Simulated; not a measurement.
# Simulated STM of Au(210)

What would an STM show on Au(210) at several biases?

Main program and level: unnamed code; plane-wave DFT, PBE-D3(BJ), built-in PAW, in the first sound run; inputs show where later runs differ.

### 1. Starting point

The cell holds 10 atoms: 10 Au. Cell: a = 4.080 Å, b = 4.997 Å, c = 25.211 Å, α = 90.0°, β = 90.0°, γ = 114.1°. Vacuum lies along c.

As a file:

```cif
data_structure
_symmetry_space_group_name_H-M 'P 1'
_symmetry_Int_Tables_number 1
_cell_length_a 4.0800
_cell_length_b 4.9970
_cell_length_c 25.2108
_cell_angle_alpha 90.000
_cell_angle_beta 90.000
_cell_angle_gamma 114.095
_cell_volume 469.21
loop_
_atom_site_label
_atom_site_type_symbol
_atom_site_fract_x
_atom_site_fract_y
_atom_site_fract_z
_atom_site_occupancy
Au1 Au 0.10000 0.20000 0.33716 1
Au2 Au 0.80000 0.60000 0.37334 1
Au3 Au 0.50000 0.00000 0.40953 1
Au4 Au 0.20000 0.40000 0.44572 1
Au5 Au 0.90000 0.80000 0.48191 1
Au6 Au 0.60000 0.20000 0.51809 1
Au7 Au 0.30000 0.60000 0.55428 1
Au8 Au 0.00000 0.00000 0.59047 1
Au9 Au 0.70000 0.40000 0.62666 1
Au10 Au 0.40000 0.80000 0.66284 1
```

### 2. Relaxing the slab

The structure is relaxed first, because levels and dipoles at a surface follow the positions of the outer atoms.

input.yaml

```yaml
crystal:
  lattice:
    - [4.08, 0.0, 0.0]
    - [-2.04, 4.56157867, 0.0]
    - [0.0, 0.0, 25.2108416134]
  atoms:
    - { symbol: Au, position: [0.1, 0.2, 0.3371565349] }
    - { symbol: Au, position: [0.8, 0.6, 0.3733439716] }
    - { symbol: Au, position: [0.5, 0.0, 0.4095314083] }
    - { symbol: Au, position: [0.2, 0.4, 0.445718845] }
    - { symbol: Au, position: [0.9, 0.8, 0.4819062817] }
    - { symbol: Au, position: [0.6, 0.2, 0.5180937183] }
    - { symbol: Au, position: [0.3, 0.6, 0.554281155] }
    - { symbol: Au, position: [0.0, 0.0, 0.5904685917] }
    - { symbol: Au, position: [0.7, 0.4, 0.6266560284] }
    - { symbol: Au, position: [0.4, 0.8, 0.6628434651] }
kpoints:
  mp_grid: { grid: [8, 6, 1] }
hamiltonian:
  xc: pbe
  dispersion: d3bj
scf:
  occupations: { method: fermi_dirac, width: 0.1 }
  convergence: { dr2_threshold: 1.0e-08 }
efield:
  axis: 3
  dipole_correction: true
  ramp_position: 0.97
  ramp_width: 0.06
relax:
  f_tol: 0.015
  max_steps: 90
  constraints: [{ sites: [0, 1, 2] }]
output:
  write_potential: true
  write_density: true
  volumetric_format: npy
```

Run with:

```console
dft run input.yaml --threads 4 --pin off --max-ram 6144MiB --backend cpu --events-out ev --progress --plain --runs-dir out
```

Numbers of over 12 decimals in the logs are rounded to 6 here.

The log of the run:

```text
Warning: crystal.symmetry: narrowed to the stabiliser of the k-point mesh — unitary ops 2 → 1; excluded 1 operation that carries a point of the 8×6×1 mesh (shift [0, 0, 0]) off the mesh (the run samples exactly the mesh kpoints.mp_grid names, as under crystal.symmetry.detect: false, and its converged state has the mesh's symmetry, not the crystal's; ε∞, the Born charges and the force constants of a linear response (`dielectric:` by the response, `phonons.method: dfpt`) are averaged over those of the crystal's operations that the state keeps within a tolerance, where `mesh_tensors`, `unaveraged_element` or `gamma_mean_max_change_ev_ang2` stands beside them; [rest of the remark cut]
Engine: dft, x86_64-unknown-linux-gnu
Pseudopotentials: kind: paw
Pseudopotential: Au, paw, valence charge 19, recommended cutoff 420 eV (normal), Au.paw
Functional definition: PBE
  parameter kappa = 0.804
  parameter beta = 0.066725
  exchange = pbe_x(kappa = kappa, mu = beta*pi^2/3)
  correlation = pbe_c(beta = beta)
Crystal: 10 atoms, lattice volume = 469.205 Å³
Basis set: ecut = 420 eV, 9201 PW (Γ), exchange–correlation on 60×72×360 points (8 copies of the dense FFT grid, shifted against one another)
Bands: 114, of which v1, the nominal top of the filled ones, is band 95 counted from 1 (94 counted from 0)
Symmetry: 1 space group operations
k-points: 26 of 48 (time reversal used)
Non-local potential: Au, projectors of the file, l = 0: 3, l = 1: 2, l = 2: 2, l = 3: 1
PAW form: soft (Blöchl's): semilocal exchange-correlation on the pseudo side does not see the compensation charge
PAW one-centre angular grid: Au, 590 points (default); XC on 64 Gauss nodes
Initial density: superposition of atomic densities (neutral atoms: chi_scale 0, normalization atom), corrected by the library's trained network
Initial wavefunctions: pseudopotential atomic-orbital guess
Functional: x = pbe(κ = 0.804, μ = 0.219515), c = pbe(β = 0.066725)
SCF iter   1: F=—  HF=-131495.843915 eV  |F-HF|=—  |Δ(HF+E_count)|=         —  Δρ=2.41e-3  dr2=3.60e-1  ethr=1.77e-3  p=0.000 e·Å  D=1.93e-13 V/Å  ΔV_dip=-0.00 eV  dr2_dipole=5.17e-9  V_vac-E_F(+/−)=4.61/4.61 eV  ⟨swp⟩=7.1  Hψ=12104  notcnv=0  defer=119
efield: sawtooth ramp at fractional position 0.9700 (set: `efield.ramp_position`, or a place that a band, a saddle search or an elastic batch's reference lends), width 0.0600; the density the first Hamiltonian is built on has a dipole p = 0.000 e·Å; the dipole correction subtracts the counter field D = 1.93e-13 V/Å, which shifts the + side's vacuum level by -0.00 eV against the − side's; the planar-averaged density in the ramp window peaks in size at 1.7e-5 e/Å³
preconditioner: auto → LDOS  [metal: Δε(μ)=0.104 eV  Ē_g=8.635 eV  σ=0.100 eV  W_gap=0.25  n_scr=100 (ndim 8)  ℏωp=18.0 eV  f_vac=0.580  D(μ)=2.37/eV (n_scr^D=6)  β→1.0]
SCF iter   2: F=—  HF=-131495.859129 eV  |F-HF|=—  |Δ(HF+E_count)|=   1.52e-2  Δρ=2.06e-3  dr2=1.60e-1  ethr=1.89e-4  p=0.000 e·Å  D=1.13e-5 V/Å  ΔV_dip=-0.00 eV  dr2_dipole=1.54e-8  V_vac-E_F(+/−)=5.11/5.11 eV  ⟨swp⟩=2.0  Hψ=4814  notcnv=0  defer=221
SCF iter   3: F=—  HF=-131495.841609 eV  |F-HF|=—  |Δ(HF+E_count)|=   1.75e-2  Δρ=3.62e-4  dr2=1.30e-3  ethr=8.43e-5  p=-0.000 e·Å  D=-4.85e-6 V/Å  ΔV_dip=0.00 eV  dr2_dipole=1.20e-10  V_vac-E_F(+/−)=4.98/4.98 eV  ⟨swp⟩=2.0  Hψ=3636  notcnv=0  defer=221
SCF iter   4: F=—  HF=-131495.843029 eV  |F-HF|=—  |Δ(HF+E_count)|=   1.42e-3  Δρ=2.49e-4  dr2=6.50e-4  ethr=6.83e-7  p=0.000 e·Å  D=4.88e-6 V/Å  ΔV_dip=-0.00 eV  dr2_dipole=2.22e-10  V_vac-E_F(+/−)=4.99/4.99 eV  ⟨swp⟩=2.7  Hψ=5555  notcnv=0  defer=221
SCF iter   5: F=—  HF=-131495.842930 eV  |F-HF|=—  |Δ(HF+E_count)|=   9.93e-5  Δρ=7.30e-5  dr2=7.21e-5  ethr=3.42e-7  p=0.000 e·Å  D=2.94e-7 V/Å  ΔV_dip=-0.00 eV  dr2_dipole=8.85e-12  V_vac-E_F(+/−)=4.99/4.99 eV  ⟨swp⟩=2.0  Hψ=4148  notcnv=0  defer=221
SCF iter   6: F=—  HF=-131495.842918 eV  |F-HF|=—  |Δ(HF+E_count)|=   1.11e-5  Δρ=2.14e-5  dr2=3.33e-6  ethr=3.79e-8  p=0.000 e·Å  D=9.43e-7 V/Å  ΔV_dip=-0.00 eV  dr2_dipole=1.17e-10  V_vac-E_F(+/−)=5.00/5.00 eV  ⟨swp⟩=2.0  Hψ=4161  notcnv=0  defer=221
SCF iter   7: F=—  HF=-131495.842588 eV  |F-HF|=—  |Δ(HF+E_count)|=   3.31e-4  Δρ=6.81e-6  dr2=2.82e-7  ethr=1.75e-9  p=-0.000 e·Å  D=-1.23e-7 V/Å  ΔV_dip=0.00 eV  dr2_dipole=1.02e-12  V_vac-E_F(+/−)=5.00/5.00 eV  ⟨swp⟩=2.4  Hψ=5211  notcnv=0  defer=217
SCF iter   8: F=—  HF=-131495.842588 eV  |F-HF|=—  |Δ(HF+E_count)|=   6.89e-8  Δρ=1.71e-6  dr2=1.63e-8  ethr=1.49e-10  p=0.000 e·Å  D=1.44e-7 V/Å  ΔV_dip=-0.00 eV  dr2_dipole=3.15e-12  V_vac-E_F(+/−)=5.00/5.00 eV  ⟨swp⟩=3.7  Hψ=6292  notcnv=0  defer=217
SCF iter   9: F=-131495.842588 eV  HF=-131495.842588 eV  |F-HF|=3.58e-9  |Δ(HF+E_count)|=   1.93e-8  Δρ=7.59e-7  dr2=4.51e-9  ethr=5.26e-12  p=-0.000 e·Å  D=-6.04e-8 V/Å  ΔV_dip=0.00 eV  dr2_dipole=5.93e-13  V_vac-E_F(+/−)=5.00/5.00 eV  ⟨swp⟩=9.4  Hψ=19305  notcnv=0
SCF 1 converged in 9 iterations: F = -131495.842588 eV  dr2 = 4.51e-9
  greatest PAW one-centre occupation: 1.000 electrons in one spin orbital (limit 2), on the Au atom at site 2 (counted from 0), in its partial waves of l = 0
relax step   1: F+E_penalty+E_count = -131495.84258765 eV  Δ(F+E_penalty+E_count) = +0.000e0 eV  max|allowed force component| = 5.800e-1 eV/Å  Δτ_max = 0.0000 Å  (9 SCF iters, accepted)
Initial density: handed on by an earlier stage of this run
Initial wavefunctions: those handed on with the density
iter 1 solved again at ethr=7.15e-5 eV; its pass at ethr=3.10e-3 eV (dr2=1.36e-1 eV) is discarded
SCF iter   1: F=—  HF=-131495.980108 eV  |F-HF|=—  |Δ(HF+E_count)|=         —  Δρ=4.95e-3  dr2=1.26e-1  ethr=7.15e-5  p=-0.000 e·Å  D=-5.07e-7 V/Å  ΔV_dip=0.00 eV  dr2_dipole=5.61e-3  V_vac-E_F(+/−)=5.01/5.01 eV  ⟨swp⟩=2.0  Hψ=11895  notcnv=0  defer=207
efield: sawtooth ramp at fractional position 0.9700 (set: `efield.ramp_position`, or a place that a band, a saddle search or an elastic batch's reference lends), width 0.0600; the density the first Hamiltonian is built on has a dipole p = -0.000 e·Å; the dipole correction subtracts the counter field D = -5.07e-7 V/Å, which shifts the + side's vacuum level by +0.00 eV against the − side's; the planar-averaged density in the ramp window peaks in size at 1.1e-5 e/Å³
preconditioner: auto → LDOS  [metal: Δε(μ)=0.055 eV  Ē_g=8.698 eV  σ=0.100 eV  W_gap=0.14  n_scr=100 (ndim 8)  ℏωp=18.0 eV  f_vac=0.578  D(μ)=2.30/eV (n_scr^D=6)  β→1.0]
[...]
SCF iter   3: F=—  HF=-131495.959613 eV  |F-HF|=—  |Δ(HF+E_count)|=   1.71e-3  Δρ=1.91e-4  dr2=3.54e-4  ethr=3.25e-6  p=-0.008 e·Å  D=-3.22e-3 V/Å  ΔV_dip=0.08 eV  dr2_dipole=9.84e-7  V_vac-E_F(+/−)=5.07/4.99 eV  ⟨swp⟩=2.0  Hψ=4556  notcnv=0  defer=218
SCF iter   4: F=—  HF=-131495.959541 eV  |F-HF|=—  |Δ(HF+E_count)|=   7.21e-5  Δρ=1.06e-4  dr2=1.14e-4  ethr=1.87e-7  p=-0.007 e·Å  D=-2.83e-3 V/Å  ΔV_dip=0.07 eV  dr2_dipole=6.62e-8  V_vac-E_F(+/−)=5.05/4.98 eV  ⟨swp⟩=3.0  Hψ=5430  notcnv=0  defer=218
SCF iter   5: F=—  HF=-131495.959535 eV  |F-HF|=—  |Δ(HF+E_count)|=   5.62e-6  Δρ=3.62e-5  dr2=1.07e-5  ethr=6.01e-8  p=-0.008 e·Å  D=-2.92e-3 V/Å  ΔV_dip=0.07 eV  dr2_dipole=2.23e-8  V_vac-E_F(+/−)=5.06/4.98 eV  ⟨swp⟩=2.0  Hψ=4018  notcnv=0  defer=218
SCF iter   6: F=—  HF=-131495.959214 eV  |F-HF|=—  |Δ(HF+E_count)|=   3.22e-4  Δρ=6.24e-6  dr2=3.75e-7  ethr=5.62e-9  p=-0.008 e·Å  D=-2.95e-3 V/Å  ΔV_dip=0.07 eV  dr2_dipole=6.24e-9  V_vac-E_F(+/−)=5.06/4.98 eV  ⟨swp⟩=2.0  Hψ=4376  notcnv=0  defer=218
SCF iter   7: F=—  HF=-131495.959214 eV  |F-HF|=—  |Δ(HF+E_count)|=   3.04e-8  Δρ=1.44e-6  dr2=1.40e-8  ethr=1.97e-10  p=-0.008 e·Å  D=-2.96e-3 V/Å  ΔV_dip=0.07 eV  dr2_dipole=5.01e-10  V_vac-E_F(+/−)=5.06/4.98 eV  ⟨swp⟩=2.0  Hψ=4749  notcnv=0  defer=218
SCF iter   8: F=-131495.959214 eV  HF=-131495.959214 eV  |F-HF|=1.22e-9  |Δ(HF+E_count)|=   1.23e-8  Δρ=4.35e-7  dr2=1.42e-9  ethr=5.26e-12  p=-0.008 e·Å  D=-2.95e-3 V/Å  ΔV_dip=0.07 eV  dr2_dipole=3.28e-12  V_vac-E_F(+/−)=5.06/4.98 eV  ⟨swp⟩=9.9  Hψ=20112  notcnv=0
SCF 3 converged in 8 iterations: F = -131495.959214 eV  dr2 = 1.42e-9
relax step   3: F+E_penalty+E_count = -131495.95921387 eV  Δ(F+E_penalty+E_count) = -6.849e-3 eV  max|allowed force component| = 3.392e-2 eV/Å  Δτ_max = 0.0425 Å  (8 SCF iters, accepted)
SCF iter   1: F=—  HF=-131495.960156 eV  |F-HF|=—  |Δ(HF+E_count)|=         —  Δρ=5.66e-4  dr2=1.18e-3  ethr=6.03e-6  p=-0.008 e·Å  D=-2.95e-3 V/Å  ΔV_dip=0.07 eV  dr2_dipole=6.28e-6  V_vac-E_F(+/−)=5.06/4.98 eV  ⟨swp⟩=3.3  Hψ=6758  notcnv=0  defer=218
efield: sawtooth ramp at fractional position 0.9700 (set: `efield.ramp_position`, or a place that a band, a saddle search or an elastic batch's reference lends), width 0.0600; the density the first Hamiltonian is built on has a dipole p = -0.008 e·Å; the dipole correction subtracts the counter field D = -2.95e-3 V/Å, which shifts the + side's vacuum level by +0.07 eV against the − side's; the planar-averaged density in the ramp window peaks in size at 8.5e-6 e/Å³
preconditioner: auto → LDOS  [metal: Δε(μ)=0.065 eV  Ē_g=8.699 eV  σ=0.100 eV  W_gap=0.16  n_scr=100 (ndim 8)  ℏωp=18.0 eV  f_vac=0.577  D(μ)=2.27/eV (n_scr^D=6)  β→1.0]
SCF iter   2: F=—  HF=-131495.960031 eV  |F-HF|=—  |Δ(HF+E_count)|=   1.25e-4  Δρ=3.15e-4  dr2=6.12e-4  ethr=6.21e-7  p=-0.008 e·Å  D=-3.15e-3 V/Å  ΔV_dip=0.08 eV  dr2_dipole=3.33e-6  V_vac-E_F(+/−)=5.07/4.99 eV  ⟨swp⟩=2.2  Hψ=5773  notcnv=0  defer=218
SCF iter   3: F=—  HF=-131495.959832 eV  |F-HF|=—  |Δ(HF+E_count)|=   1.99e-4  Δρ=6.07e-5  dr2=2.58e-5  ethr=3.22e-7  p=-0.008 e·Å  D=-3.02e-3 V/Å  ΔV_dip=0.08 eV  dr2_dipole=1.61e-7  V_vac-E_F(+/−)=5.06/4.98 eV  ⟨swp⟩=2.0  Hψ=4638  notcnv=0  defer=218
SCF iter   4: F=—  HF=-131495.959810 eV  |F-HF|=—  |Δ(HF+E_count)|=   2.25e-5  Δρ=1.79e-5  dr2=2.32e-6  ethr=1.36e-8  p=-0.008 e·Å  D=-3.04e-3 V/Å  ΔV_dip=0.08 eV  dr2_dipole=2.05e-8  V_vac-E_F(+/−)=5.06/4.98 eV  ⟨swp⟩=3.0  Hψ=5469  notcnv=0  defer=218
SCF iter   5: F=—  HF=-131495.959495 eV  |F-HF|=—  |Δ(HF+E_count)|=   3.14e-4  Δρ=4.39e-6  dr2=7.91e-8  ethr=1.22e-9  p=-0.008 e·Å  D=-3.05e-3 V/Å  ΔV_dip=0.08 eV  dr2_dipole=9.09e-10  V_vac-E_F(+/−)=5.06/4.98 eV  ⟨swp⟩=2.0  Hψ=4264  notcnv=0  defer=218
SCF iter   6: F=-131495.959495 eV  HF=-131495.959495 eV  |F-HF|=3.67e-9  |Δ(HF+E_count)|=   1.22e-8  Δρ=1.24e-6  dr2=8.89e-9  ethr=5.26e-12  p=-0.008 e·Å  D=-3.04e-3 V/Å  ΔV_dip=0.08 eV  dr2_dipole=1.34e-11  V_vac-E_F(+/−)=5.06/4.98 eV  ⟨swp⟩=10.9  Hψ=21493  notcnv=0
SCF 4 converged in 6 iterations: F = -131495.959495 eV  dr2 = 8.89e-9
relax step   4: F+E_penalty+E_count = -131495.95949543 eV  Δ(F+E_penalty+E_count) = -2.816e-4 eV  max|allowed force component| = 1.183e-2 eV/Å  Δτ_max = 0.0156 Å  (6 SCF iters, accepted)
NSCF: frozen V_eff on 26 k-points
the band table was solved once a step of the walk had ended and its energy, with any forces and stress, was formed, with the checks that follow a solve (16735 applications of the Hamiltonian). They found nothing against the state; the energy, forces and stress were not computed again (output.eigenvalues in the input reference)
SCF converged after 6 iterations
Free energy (F): -131495.959495 eV
Harris-Foulkes:  -131495.959495 eV  (|F-HF|=3.67e-9)
Internal energy: -131495.880036 eV  (E = F + TS)
E sigma→0 (E₀):  -131495.919766 eV
Entropy (-TS):   -0.079459 eV (-7.946 meV/atom)
Fermi energy:    4.208559 eV
Dipole field:    D = -0.003046 V/Å  (p = -0.007898 e·Å, saw-weighted, corrected)
Work function:   Φ+ = 5.0612 eV   Φ− = 4.9844 eV
Levels:          The Fermi level and band energies are counted from a zero that moves with the ramp; work functions are not
--- Per-component energies (eV) ---
  E_band       = -5103.502416
  E_kinetic    = 6045.190986
  E_local      = -311560.915589  (includes V_loc(G=0)·N_el)
  E_nonlocal   = 744.540591
  E_hartree    = 153015.974022
  E_xc         = -2274.720809
  E_vxc        = -2744.559858  (∫ρ·V_xc dr)
  E_paw        = -97069.370949  (= ΣΔE_a)
  E_vpaw       = -3619.751758  (= ΣTr[D̂ρ^β])
  E_aug_tail   = 0.014476  (compensation charges beyond the density's cutoff)
  E_efield     = 0.000012  (sawtooth field / dipole correction)
  E_vefield    = 0.039666  (∫n·V_field dr)
  E_ewald      = 119608.265628
  E_disp       = -4.858406  (pairwise vdW)
  E_smearing   = -0.079459  (= −TS)
  E_closure    = -0.000000  (closes the sum)
  Σ components = -131495.959495   (vs F -131495.959495, Δ=0.00e0)
--- Forces (eV/Å), atoms counted from 1 ---
  atom   1  Au    -0.00119422     0.06260150     0.62244379
  atom   2  Au    -0.00669916    -0.01722883    -0.29235588
  atom   3  Au     0.00635360    -0.04828002    -0.33420213
  atom   4  Au    -0.00035296    -0.00016295    -0.00306466
  atom   5  Au    -0.00053194     0.00172888     0.00658867
  atom   6  Au     0.00116054     0.00132732     0.00483984
  atom   7  Au     0.00235406    -0.00367786    -0.00046622
  atom   8  Au    -0.00159275    -0.00293673     0.00187228
  atom   9  Au    -0.00020563     0.00258756    -0.01182687
  atom  10  Au     0.00069059     0.00397764     0.00615819
  max |Σ_I F_I| component: 6.35e-5 eV/Å
--- Band table (eV; the first three rows and the last of 26) ---
  k-point 0: bands = [... 91 lower, 2.7224, 2.7967, 3.3897, 5.1724, 6.0577, 6.5191, 7.0035, 7.3913, ... 15 higher]
  k-point 1: bands = [... 91 lower, 2.7106, 2.8196, 3.4821, 4.1459, 4.9368, 5.5483, 6.4734, 7.6814, ... 15 higher]
  k-point 2: bands = [... 91 lower, 2.6311, 2.6618, 2.8611, 3.4587, 3.9086, 4.7280, 5.9415, 6.6705, ... 15 higher]
  k-point 25: bands = [... 91 lower, 2.6199, 3.0101, 3.1173, 3.8146, 4.4585, 4.5767, 5.7176, 5.8726, ... 15 higher]
--- Relaxed structure (4 steps of the walk, 4 accepted, 0 SCFs on fresh bases) ---
  F+E_penalty+E_count = -131495.95949543 eV   max|allowed force component| = 1.183e-2 eV/Å
  atoms:
    - { symbol: Au, position: [0.1, 0.2, 0.3371565349] }
    - { symbol: Au, position: [0.8, 0.6, 0.3733439716] }
    - { symbol: Au, position: [0.5, 0.0, 0.4095314083] }
    - { symbol: Au, position: [0.203422, 0.405594, 0.447502] }
    - { symbol: Au, position: [0.905007, 0.808221, 0.485007] }
    - { symbol: Au, position: [0.602036, 0.201736, 0.521564] }
    - { symbol: Au, position: [0.301500, 0.600631, 0.556570] }
    - { symbol: Au, position: [0.011616, 0.018462, 0.597870] }
    - { symbol: Au, position: [0.706090, 0.406499, 0.636232] }
    - { symbol: Au, position: [0.402163, 0.798949, 0.662393] }
```

The job ended after 63 s (4 threads of Intel Xeon 6975P-C (Granite Rapids), shared host; peak memory 2 GiB; 4.1 min of CPU time).

Relaxation path:

```csv
step,energy less that of the first step (eV),largest force component (eV/Å)
1,0.0000,0.5800
2,-0.1098,0.1461
3,-0.1166,0.0339
4,-0.1169,0.0118
```

The atoms that moved most (Å):

```csv
atom,dx,dy,dz,length
Au9,0.012,0.030,0.241,0.244
Au8,0.010,0.084,0.187,0.205
Au6,0.005,0.008,0.087,0.088
Au5,0.004,0.038,0.078,0.087
Au7,0.005,0.003,0.058,0.058
Au4,0.003,0.026,0.045,0.052
Au10,0.011,-0.005,-0.011,0.017
```

Numbers from this step:

| Property | Result |
| --- | --- |
| energy at zero smearing | -131495.9198 eV |
| work function, upper face | 5.061 eV |
| work function, lower face | 4.984 eV |
| dipole along the normal | -0.007898 e·Å |
| step between the vacuum levels | 0.07679 eV |

The relaxation took 4 steps and lowered the energy by 0.12 eV; the largest force on the free atoms ends at 0.012 eV/Å.

The work function of the upper face is 5.06 eV.

(Continued in part 2 of 4.)

[Logs are printed without paths, hosts, clocks, repeated set-up lines and the standing remarks that a program may print on its own settings, such as how far it seeks lower states.]

[Hosts, paths, dates, database ids (printed as entryN), source tags and the programs' standing remarks are cut or masked in the printed files.]
